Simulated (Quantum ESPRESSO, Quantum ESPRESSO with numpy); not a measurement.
# Carriers in Sr2SeS (invented, CuAu-ordered zincblende type), part 6 of 6

How do electrons and holes move in Sr2SeS (invented, CuAu-ordered zincblende type)? Find the band edges, their curvature and the transport coefficients against doping.

Quantum ESPRESSO 7.5; DFT LDA, scalar-relativistic, plane waves, GBRV ultrasoft pseudopotentials.

So far, gap on the ground-state mesh (eV): step 2 (a first look on a coarse mesh) 2.38; step 3 (relaxation) 2.60. The relaxed cell has a = 4.696, c = 6.644 Å (conventional setting).

## Step 7: Curvature at the band edges

The curvature is taken from levels at small steps around each extremum, in 13 directions and at two step lengths.

The input, bands.in:

```
 &control
  verbosity = 'high'
    calculation='bands',
    prefix='x',
    outdir='./tmp',
    pseudo_dir='./pseudo',
 /
 &system
  nbnd = 26
    ibrav=0,
    nat=4,
    ntyp=3,
    ecutwfc=40.0,
    ecutrho=240.0,
    occupations='fixed',
 /
 &electrons
  diago_full_acc = .true.
  diago_thr_init = 1.0d-9
    conv_thr=1.0d-12,
    mixing_beta=0.7,
    electron_maxstep=100,
 /
ATOMIC_SPECIES
 S      32.0600  S.upf
 Se     78.9710  Se.upf
 Sr     87.6200  Sr.upf
CELL_PARAMETERS angstrom
     4.695997704    0.000000000    0.000000000
     0.000000000    4.695997704    0.000000000
     0.000000000    0.000000000    6.643879119
ATOMIC_POSITIONS crystal
 S      0.000000000   0.000000000   0.000000000
 Se     0.500000000   0.500000000   0.500000000
 Sr     0.000000000   0.500000000   0.237916305
 Sr     0.500000000   0.000000000   0.762083695
K_POINTS crystal
 212
   0.000000000  0.000000000  0.000000000 1
   0.005979130  0.000000000  0.000000000 1
   0.000000000  0.005979130  0.000000000 1
   0.000000000  0.000000000  0.008459250 1
   0.004227883  0.004227883  0.000000000 1
   0.004227883 -0.004227883  0.000000000 1
   0.004227883  0.000000000  0.005981593 1
   0.004227883  0.000000000 -0.005981593 1
      [... 204 more points cut here ...]
```

Launch:

```
$ OMP_NUM_THREADS=1 mpirun -n 4 pw.x -nk 4 -in bands.in > bands.out
```

The log of the run:

```text
[banner, memory and clock lines left out]
Program PWSCF v.7.5

     Atomic positions and unit cell read from directory:
     ./tmp/x.save/

     Message from routine setup:
     using ibrav=0 with symmetry is DISCOURAGED, use correct ibrav instead

     G-vector sticks info

     bravais-lattice index     =            0
     lattice parameter (alat)  =       8.8741  a.u.
     unit-cell volume          =     988.7217 (a.u.)^3
     number of atoms/cell      =            4
     number of atomic types    =            3
     number of electrons       =        32.00
     number of Kohn-Sham states=           26
     kinetic-energy cutoff     =      40.0000  Ry
     charge density cutoff     =     240.0000  Ry
     Exchange-correlation= SLA  PZ   NOGX NOGC
                           (   1   1   0   0   0   0   0)

     celldm(1)=   8.874150  celldm(2)=   0.000000  celldm(3)=   0.000000
     celldm(4)=   0.000000  celldm(5)=   0.000000  celldm(6)=   0.000000

     crystal axes: (cart. coord. in units of alat)
               a(1) = (   1.000000   0.000000   0.000000 )
               a(2) = (   0.000000   1.000000   0.000000 )
               a(3) = (   0.000000   0.000000   1.414796 )

     reciprocal axes: (cart. coord. in units 2 pi/alat)
               b(1) = (  1.000000  0.000000  0.000000 )
               b(2) = (  0.000000  1.000000  0.000000 )
               b(3) = (  0.000000  0.000000  0.706816 )

     PseudoPot. # 1 for S  read from file:
     ./pseudo/S.upf
     Pseudo is Ultrasoft + core correction, Zval =  6.0
     Using radial grid of  907 points,  6 beta functions with:
                l(1) =   0
                l(2) =   0
                l(3) =   1
                l(4) =   1
                l(5) =   2
                l(6) =   2
     Q(r) pseudized with  8 coefficients,  rinner =    1.300   1.300   1.300
                                                       1.300   1.300

     PseudoPot. # 2 for Se read from file:
     ./pseudo/Se.upf
     Pseudo is Ultrasoft + core correction, Zval =  6.0
     Using radial grid of  877 points,  6 beta functions with:
                l(1) =   0
                l(2) =   0
                l(3) =   1
                l(4) =   1
                l(5) =   2
                l(6) =   2
     Q(r) pseudized with  8 coefficients,  rinner =    1.300   1.300   1.300
                                                       1.300   1.300

     PseudoPot. # 3 for Sr read from file:
     ./pseudo/Sr.upf
     Pseudo is Ultrasoft + core correction, Zval = 10.0
     Using radial grid of  883 points,  6 beta functions with:
                l(1) =   0
                l(2) =   0
                l(3) =   1
                l(4) =   1
                l(5) =   2
                l(6) =   2
     Q(r) pseudized with  6 coefficients,  rinner =    1.400   1.400   1.400
                                                       1.400   1.400

     atomic species   valence    mass     pseudopotential
     S                 6.00    32.06000     S ( 1.00)
     Se                6.00    78.97100     Se( 1.00)
     Sr               10.00    87.62000     Sr( 1.00)

      8 Sym. Ops. (no inversion) found

   Cartesian axes

     site n.     atom                  positions (alat units)
         1        S      tau(   1) = (   0.0000000   0.0000000   0.0000000  )
         2        Se     tau(   2) = (   0.5000000   0.5000000   0.7073980  )
         3        Sr     tau(   3) = (   0.0000000   0.5000000   0.3366031  )
         4        Sr     tau(   4) = (   0.5000000   0.0000000   1.0781930  )

   Crystallographic axes

     site n.     atom                  positions (cryst. coord.)
         1        S      tau(   1) = (  0.0000000  0.0000000  0.0000000  )
         2        Se     tau(   2) = (  0.5000000  0.5000000  0.5000000  )
         3        Sr     tau(   3) = (  0.0000000  0.5000000  0.2379163  )
         4        Sr     tau(   4) = (  0.5000000  0.0000000  0.7620837  )

     number of k points=   212
                       cart. coord. in units 2pi/alat
        k(    1) = (   0.0000000   0.0000000   0.0000000), wk =   0.0094340
        k(    2) = (   0.0059791   0.0000000   0.0000000), wk =   0.0094340
        k(    3) = (   0.0000000   0.0059791   0.0000000), wk =   0.0094340
        k(    4) = (   0.0000000   0.0000000   0.0059791), wk =   0.0094340
        k(    5) = (   0.0042279   0.0042279   0.0000000), wk =   0.0094340
        k(    6) = (   0.0042279  -0.0042279   0.0000000), wk =   0.0094340
        [...]

                       cryst. coord.
        k(    1) = (   0.0000000   0.0000000   0.0000000), wk =   0.0094340
        k(    2) = (   0.0059791   0.0000000   0.0000000), wk =   0.0094340
        k(    3) = (   0.0000000   0.0059791   0.0000000), wk =   0.0094340
        k(    4) = (   0.0000000   0.0000000   0.0084592), wk =   0.0094340
        k(    5) = (   0.0042279   0.0042279   0.0000000), wk =   0.0094340
        k(    6) = (   0.0042279  -0.0042279   0.0000000), wk =   0.0094340
        [...]

     Dense  grid:    61997 G-vectors     FFT dimensions: (  45,  45,  64)

     Smooth grid:    33807 G-vectors     FFT dimensions: (  36,  36,  54)

     Dynamical RAM for                 wfc:       1.68 MB

     Dynamical RAM for     wfc (w. buffer):       1.68 MB

     Dynamical RAM for           str. fact:       2.84 MB

     Dynamical RAM for           local pot:       0.00 MB

     Dynamical RAM for          nlocal pot:       4.64 MB

     Dynamical RAM for                qrad:       3.73 MB

     Dynamical RAM for          rho,v,vnew:       5.80 MB

     Dynamical RAM for           G-vectors:       3.81 MB

     Dynamical RAM for          h,s,v(r/c):       0.12 MB

     Dynamical RAM for          <psi|beta>:       0.03 MB

     Dynamical RAM for                 psi:       3.35 MB

     Dynamical RAM for                hpsi:       3.35 MB

     Dynamical RAM for                spsi:       3.35 MB

     Dynamical RAM for      wfcinit/wfcrot:       3.37 MB

     Dynamical RAM for           addusdens:      45.17 MB

     Check: negative core charge=   -0.000003

     The potential is recalculated from file :
     ./tmp/x.save/charge-density

     negative rho (up, down):  1.322E-01 0.000E+00
     Starting wfcs are   34 randomized atomic wfcs

     Band Structure Calculation
     Davidson diagonalization with overlap

     Computing kpt #:     1  of    53 on this pool

     Computing kpt #:     2  of    53 on this pool

     Computing kpt #:     3  of    53 on this pool

     Computing kpt #:     4  of    53 on this pool

     Computing kpt #:     5  of    53 on this pool

     Computing kpt #:     6  of    53 on this pool

     Computing kpt #:     7  of    53 on this pool

     Computing kpt #:     8  of    53 on this pool
     c_bands:  1 eigenvalues not converged

     Computing kpt #:     9  of    53 on this pool

     Computing kpt #:    10  of    53 on this pool

     Computing kpt #:    11  of    53 on this pool

     Computing kpt #:    12  of    53 on this pool

     Computing kpt #:    13  of    53 on this pool

     Computing kpt #:    14  of    53 on this pool

     Computing kpt #:    15  of    53 on this pool

     Computing kpt #:    16  of    53 on this pool

[...]
c_bands:  1 eigenvalues not converged

[...]
Computing kpt #:    46  of    53 on this pool

     Computing kpt #:    47  of    53 on this pool

     Computing kpt #:    48  of    53 on this pool

     Computing kpt #:    49  of    53 on this pool

     Computing kpt #:    50  of    53 on this pool

     Computing kpt #:    51  of    53 on this pool

     Computing kpt #:    52  of    53 on this pool

     Computing kpt #:    53  of    53 on this pool

     ethr =  1.00E-09,  avg # of iterations = 55.3

     End of band structure calculation

          k = 0.0000 0.0000 0.0000 (  4185 PWs)   bands (ev):

   -30.2651 -30.2568 -12.5615 -12.3903 -12.3903 -12.3351 -12.3295 -12.3295
    -7.4412  -6.8504   1.4895   2.3332   2.3332   2.3953   2.8832   2.8832
     5.4793   6.2517   7.8204   8.5074   8.5507   9.6871   9.6871   9.9013
    10.7344  10.7713

          k = 0.0060 0.0000 0.0000 (  4185 PWs)   bands (ev):

   -30.2651 -30.2568 -12.5615 -12.3903 -12.3903 -12.3351 -12.3295 -12.3295
    -7.4411  -6.8504   1.4897   2.3329   2.3332   2.3953   2.8829   2.8832
     5.4800   6.2518   7.8204   8.5068   8.5506   9.6852   9.6878   9.9030
    10.7346  10.7711

          k = 0.0000 0.0060 0.0000 (  4185 PWs)   bands (ev):

   -30.2651 -30.2568 -12.5615 -12.3903 -12.3903 -12.3351 -12.3295 -12.3295
    -7.4411  -6.8504   1.4897   2.3329   2.3332   2.3953   2.8829   2.8832
     5.4800   6.2518   7.8204   8.5068   8.5506   9.6852   9.6878   9.9030
    10.7346  10.7711

          k = 0.0000 0.0000 0.0060 (  4185 PWs)   bands (ev):

   -30.2651 -30.2568 -12.5615 -12.3903 -12.3903 -12.3351 -12.3295 -12.3295
    -7.4411  -6.8505   1.4896   2.3332   2.3332   2.3949   2.8831   2.8831
     5.4801   6.2519   7.8209   8.5075   8.5499   9.6874   9.6874   9.9010
    10.7349  10.7715

     [... levels at further points cut ...]
          k =-0.4655-0.5345-0.0345 (  4214 PWs)   bands (ev):

   -30.2571 -30.2570 -12.5667 -12.5538 -12.4027 -12.3856 -12.3841 -12.3642
    -7.0893  -6.7072   1.4964   1.5056   2.7478   2.8043   2.8093   2.8489
     6.1322   6.3146   7.8148   7.8481   9.4808   9.6598   9.6842   9.8936
     9.9458  10.0740

     XML data file, pseudopotentials, collected wavefunctions
```

The job ended after 2 min (4 MPI ranks of Arm Neoverse V1, shared host; peak memory 0.1 GiB; 7.9 min of CPU time).

Numbers from this step:

```
gap                             : 2.596 eV
least direct gap at the extrema : 2.596 eV
```

Principal masses from central differences at 0.008 and 0.03 1/Å; none where several bands meet, where no mass tensor could be fitted or where the gap at the point is too small for a parabola; 0.04 and 0.08 1/Å away from Γ, extrapolated to zero step, since the plane-wave count jumps with k. Band extrema:

| band | point | k1 | k2 | k3 | valleys in the zone | degeneracy | E - E_VBM (eV) | direct gap there (eV) | m1 (m_e) | m2 (m_e) | m3 (m_e) | DOS mass of one valley (m_e) | conductivity mass (m_e) | non-parabolicity (1/eV) |
| --- | --- | --- | --- | --- | --- | --- | --- | --- | --- | --- | --- | --- | --- | --- |
| conduction | Γ | 0 | 0 | 0 | 1 | 1 | 2.596 | 2.596 | 0.313 | 0.336 | 0.336 | 0.328 | 0.328 | - |
| conduction | M | -0.5 | -0.5 | 0 | 1 | 1 | 3.24 | 3.264 | 2.49 | 2.49 | 3.48 | 2.78 | 2.75 | - |
| valence | Γ | 0 | 0 | 0 | 1 | 2 | 0 | 2.596 | - | - | - | - | - | - |
| valence | M | -0.5 | -0.5 | 0 | 1 | 1 | -0.0246 | 3.264 | 1.55 | 1.55 | 60.8 | 5.27 | 2.3 | - |

Cartesian directions of the cell. Directional masses, by row:

```csv
band,point,branch from the edge,offset from the edge (eV),m along 100 (m_e),m along 010 (m_e),m along 001 (m_e),m along 110 (m_e),m along 101 (m_e),m along 011 (m_e),m along 111 (m_e)
conduction,Γ,1,0,0.336,0.336,0.313,0.336,0.324,0.324,0.328
conduction,M,1,0,2.49,2.49,3.48,2.49,2.9,2.9,2.75
valence,Γ,1,0,10.2,10.2,3.28,3.28,4.96,4.96,3.27
valence,Γ,2,0,0.809,0.809,3.28,0.974,1.3,1.3,1.27
valence,M,1,0,1.54,1.54,53.4,1.55,3.03,3.03,2.3
valence,M,2,0.0401,9.69,9.69,0.896,37.7,1.63,1.63,2.56
valence,M,3,0.0401,3.61,3.61,0.896,2.81,1.44,1.44,1.64
```

Band alignment, in eV, zero at the valence-band maximum:

```
              energy (eV)
conduction Γ         2.60
conduction M         3.24
   valence Γ         0.00
   valence Γ         0.00
   valence M        -0.03
   valence M        -0.07
   valence M        -0.07
```

The refined gap is 2.596 eV, within a few meV of the value on the ground-state mesh.

## Step 8: Boltzmann transport at constant relaxation time

The bands are interpolated by star functions and summed on a fine mesh. With rigid bands and one relaxation time τ, the Seebeck coefficient is free of τ and the conductivities scale with it.

This step: DFT LDA, scalar-relativistic, plane waves, GBRV ultrasoft pseudopotentials (Quantum ESPRESSO with numpy post-processing).

Numbers from this step:

```yaml
hole_density_of_states_mass_at_300_k: 10.4 m_e, all valleys
electron_density_of_states_mass_at_300_k: 0.338 m_e, all valleys; rough where light
gap_used: 2.596 eV
```

Rigid bands, constant relaxation time; rows that the mesh does not resolve are left out; y agrees with x. Transport, by row, the first 40 of 48 rows:

```csv
T (K),"doping (cm^-3, + holes)",mu - E_VBM (eV),S x (uV/K),S z (uV/K),sigma/tau x (1/(Ω m s)),sigma/tau z (1/(Ω m s)),kappa_e/tau x (W/(m K s)),kappa_e/tau z (W/(m K s)),S² sigma/tau x (W/(m K² s)),S² sigma/tau z (W/(m K² s)),"R_H, B along z (cm³/C)",Lorenz number (1e-8 V²/K²),conductivity mass (m_e),minority/majority carriers,mean S with tau ~ 1/DOS (uV/K)
300,-1.00e21,3.281,-25.8,-26.4,2.92e19,4.92e19,2.37e14,3.80e14,1.95e10,3.44e10,-0.00668,2.64,0.785,6.30e-56,69.2
300,-3.00e20,3.022,-19.6,-26.4,1.72e19,2.16e19,1.22e14,1.57e14,6.61e9,1.50e10,-0.0209,2.39,0.454,4.70e-51,-2.7
300,-1.00e20,2.815,-46.2,-48.8,7.18e18,7.86e18,4.98e13,5.56e13,1.53e10,1.87e10,-0.0625,2.33,0.38,4.30e-47,-25.6
300,-3.00e19,2.693,-97.9,-97.4,2.31e18,2.51e18,1.48e13,1.62e13,2.22e10,2.38e10,-0.208,2.15,0.355,1.60e-44,-67.6
300,-1.00e19,2.632,-168.9,-167.5,7.86e17,8.61e17,4.66e12,5.11e12,2.24e10,2.41e10,-0.625,1.98,0.347,5.10e-43,-128.2
300,-3.00e18,2.589,-262.6,-260.6,2.37e17,2.61e17,1.35e12,1.48e12,1.64e10,1.77e10,-2.08,1.89,0.345,9.10e-42,-215.9
300,-1.00e18,2.557,-354.1,-351.9,7.92e16,8.75e16,4.43e11,4.87e11,9.93e9,1.08e10,-6.25,1.86,0.344,9.40e-41,-305.4
300,-1.00e17,2.496,-551,-548.9,7.93e15,8.77e15,4.40e10,4.84e10,2.41e9,2.64e9,-62.5,1.85,0.343,1.00e-38,-501.3
300,1.00e17,0.2337,1002,1014,4.40e14,5.23e14,2.39e9,2.14e9,4.42e8,5.37e8,179,1.64,6.03,1.00e-38,919
300,1.00e18,0.1742,804,815,4.40e15,5.23e15,2.39e10,2.14e10,2.84e9,3.48e9,17.9,1.64,6.03,1.00e-40,720.6
300,3.00e18,0.1457,709.4,720.4,1.32e16,1.57e16,7.16e10,6.41e10,6.63e9,8.14e9,5.97,1.64,6.03,1.10e-41,626
300,1.00e19,0.1146,605.8,616.7,4.39e16,5.23e16,2.39e11,2.13e11,1.61e10,1.99e10,1.79,1.64,6.03,1.00e-42,522.5
300,3.00e19,0.086,511.5,522.3,1.31e17,1.57e17,7.14e11,6.38e11,3.44e10,4.27e10,0.598,1.64,6.05,1.10e-43,428.6
300,1.00e20,0.0544,409,419.4,4.34e17,5.20e17,2.37e12,2.10e12,7.27e10,9.15e10,0.181,1.64,6.09,9.90e-45,327.4
300,3.00e20,0.0248,317.9,326.9,1.27e18,1.54e18,6.98e12,6.11e12,1.29e11,1.65e11,0.0611,1.63,6.2,1.00e-45,239.9
300,1.00e21,-0.0106,224.6,228.2,3.97e18,4.99e18,2.22e13,1.86e13,2.00e11,2.60e11,0.0192,1.62,6.53,8.00e-47,159.1
600,-1.00e21,3.253,-51.5,-54.8,2.95e19,4.76e19,5.38e14,7.87e14,7.82e10,1.43e11,-0.00674,2.91,0.792,1.40e-27,71.6
600,-3.00e20,3.011,-41.3,-55.3,1.65e19,2.11e19,2.29e14,3.08e14,2.81e10,6.47e10,-0.0214,2.36,0.469,5.10e-25,-5.5
600,-1.00e20,2.804,-87.7,-94.6,6.93e18,7.75e18,8.62e13,1.03e14,5.32e10,6.94e10,-0.063,2.13,0.391,8.30e-23,-52.2
600,-3.00e19,2.67,-164.4,-167,2.23e18,2.44e18,2.56e13,2.96e13,6.03e10,6.81e10,-0.209,1.95,0.367,3.70e-21,-122.5
600,-1.00e19,2.59,-249.2,-250.6,7.58e17,8.29e17,8.32e12,9.57e12,4.71e10,5.21e10,-0.627,1.86,0.36,5.20e-20,-202.8
600,-3.00e18,2.519,-349.3,-350.1,2.29e17,2.51e17,2.47e12,2.83e12,2.79e10,3.07e10,-2.09,1.83,0.358,6.90e-19,-300.7
600,-1.00e18,2.46,-442.8,-443.6,7.64e16,8.37e16,8.19e11,9.39e11,1.50e10,1.65e10,-6.27,1.82,0.357,6.50e-18,-393.6
600,-1.00e17,2.34,-640.8,-641.4,7.65e15,8.38e15,8.18e10,9.37e10,3.14e9,3.45e9,-62.7,1.81,0.357,6.60e-16,-591.2
600,1.00e17,0.5325,1091,1066,3.53e14,3.88e14,2.86e9,2.26e9,4.20e8,4.41e8,198,1.22,7.73,6.60e-16,1054
600,1.00e18,0.4134,892.3,867.2,3.53e15,3.88e15,2.86e10,2.26e10,2.81e9,2.92e9,19.8,1.22,7.73,6.60e-18,855.6
600,3.00e18,0.3566,797.6,772.6,1.06e16,1.16e16,8.59e10,6.78e10,6.73e9,6.95e9,6.59,1.22,7.73,7.40e-19,761
600,1.00e19,0.2943,693.9,668.8,3.53e16,3.88e16,2.86e11,2.26e11,1.70e10,1.74e10,1.98,1.22,7.73,6.60e-20,657.3
600,3.00e19,0.2374,599.3,574.1,1.06e17,1.16e17,8.58e11,6.78e11,3.80e10,3.83e10,0.659,1.22,7.74,7.30e-21,562.9
600,1.00e20,0.1748,495.7,470.3,3.52e17,3.87e17,2.86e12,2.26e12,8.65e10,8.56e10,0.198,1.22,7.75,6.60e-22,459.8
600,3.00e20,0.117,401.6,375.6,1.05e18,1.15e18,8.54e12,6.79e12,1.70e11,1.63e11,0.066,1.22,7.79,7.20e-23,367.2
600,1.00e21,0.0513,299.4,271.4,3.46e18,3.75e18,2.82e13,2.27e13,3.10e11,2.77e11,0.0199,1.24,7.93,6.00e-24,270
900,-1.00e21,3.215,-78.9,-82.2,2.95e19,4.55e19,8.50e14,1.15e15,1.83e11,3.07e11,-0.00687,3.03,0.81,5.30e-18,56.6
900,-3.00e20,2.982,-71.7,-89.3,1.53e19,1.99e19,3.39e14,4.59e14,7.87e10,1.59e11,-0.0225,2.5,0.502,3.60e-16,-13.2
900,-1.00e20,2.781,-124.2,-136.4,6.49e18,7.50e18,1.17e14,1.51e14,1.00e11,1.40e11,-0.0645,2.09,0.413,1.40e-14,-76.9
900,-3.00e19,2.631,-210.3,-218.5,2.10e18,2.36e18,3.45e13,4.36e13,9.29e10,1.12e11,-0.212,1.91,0.387,3.30e-13,-161.3
900,-1.00e19,2.528,-299.3,-306.1,7.15e17,7.97e17,1.14e13,1.43e13,6.41e10,7.47e10,-0.635,1.85,0.38,3.70e-12,-248.6
900,-3.00e18,2.428,-400.9,-407.3,2.16e17,2.40e17,3.40e12,4.25e12,3.47e10,3.99e10,-2.12,1.82,0.377,4.50e-11,-349.5
900,-1.00e18,2.341,-495,-501.3,7.22e16,8.02e16,1.13e12,1.41e12,1.77e10,2.02e10,-6.35,1.82,0.376,4.20e-10,-443.3
900,-1.00e17,2.161,-693.2,-699.3,7.22e15,8.03e15,1.13e11,1.41e11,3.47e9,3.93e9,-63.5,1.81,0.376,4.20e-8,-641.3
```

Mean of the diagonal. Table of Seebeck coefficient by p-type doping:

```csv
p-type doping (cm^-3),300 K (μV/K),600 K (μV/K),900 K (μV/K)
1.0e17,1006,1082,1112
1.0e18,808,884,913
3.0e18,713,789,819
1.0e19,609,686,715
3.0e19,515,591,620
1.0e20,412,487,516
3.0e20,321,393,422
1.0e21,226,290,318
```

The density of states has structure finer than the step of the table below, so its rows give means over 0.2 eV, whole bins alone (the curve runs from -1.5 to 4.08 eV). Peaks (eV: height): -1.04: 15.5, -0.32: 18.2, -0.08: 19.6.

Table of density of states by energy, zero at the valence-band maximum; means over each step:

```csv
energy (eV),density of states (states/eV/cell)
-1.4,0.813
-1.2,6.19
-1.0,10.9
-0.8,2.48
-0.6,7.70
-0.4,13.7
-0.2,12.7
0.0,5.59
0.2,0
0.4,0
0.6,0
0.8,0
1.0,0
1.2,0
1.4,0
1.6,0
1.8,0
2.0,0
2.2,0
2.4,0
2.6,0.0225
2.8,0.0983
3.0,0.174
3.2,0.495
3.4,2.39
3.6,3.10
3.8,2.90
```

Settings: bands on 12×12×10 points, 1094 star functions (5 a point), sums on 72×72×50; no shift of the gap.

The thermal density-of-states mass of electrons, 0.34 mₑ, agrees with 0.33 mₑ from the curvature and the valley count.

## Step 9: Results

```json
{
 "gap": "2.596 eV, direct",
 "valence-band maximum": "Γ",
 "conduction-band minimum": "Γ",
 "electron masses (mₑ)": "0.313, 0.336, 0.336",
 "hole masses along [100], from the top branch down (mₑ)": "10.2, 0.809",
 "hole masses along [001], from the top branch down (mₑ)": "3.28, 3.28",
 "Seebeck coefficient at 300 K, n-type 1e19 cm⁻³ (x, y, z)": "-169, -169, -168 µV/K",
 "Seebeck coefficient at 300 K, p-type 1e19 cm⁻³ (x, y, z)": "606, 606, 617 µV/K"
}
```

What this shows: Sr2SeS (invented, CuAu-ordered zincblende type) has a direct gap of 2.60 eV at this level, from Γ to Γ, with conductivity masses of 0.33 mₑ (from the curvature) for electrons and 6.0 mₑ (thermal average) for holes. The conduction valley is nearly isotropic. The valence top is 2-fold degenerate, so holes have several branches whose masses depend on direction. At 1e20 cm⁻³ and 300 K the power factor over τ is larger for holes, by a factor of 4.8; equal relaxation times are assumed, which favours heavy bands. Between 1e17 and 1e18 cm⁻³ the Seebeck coefficient of holes falls by 198 µV/K, the (k/e) ln 10 = 198 µV/K a decade of a non-degenerate gas. Holes this heavy tend to trap themselves as small polarons, for which band transport fails. Semilocal functionals usually give gaps that are too small, and light masses that are too light along with them. Spin–orbit coupling is left out, which can shift and split bands of the heavier elements. The structure was built on a prototype and is not known to exist; its stability against other structures was not tested.

[Launcher and loader lines and one remark on files are left out of these logs.]

[Logs are printed without paths, hosts, clocks, repeated set-up lines and the standing remarks that a program may print on its own settings, such as how far it seeks lower states.]

[Hosts, paths, dates, database ids (printed as entryN), source tags and the programs' standing remarks are cut or masked in the printed files.]
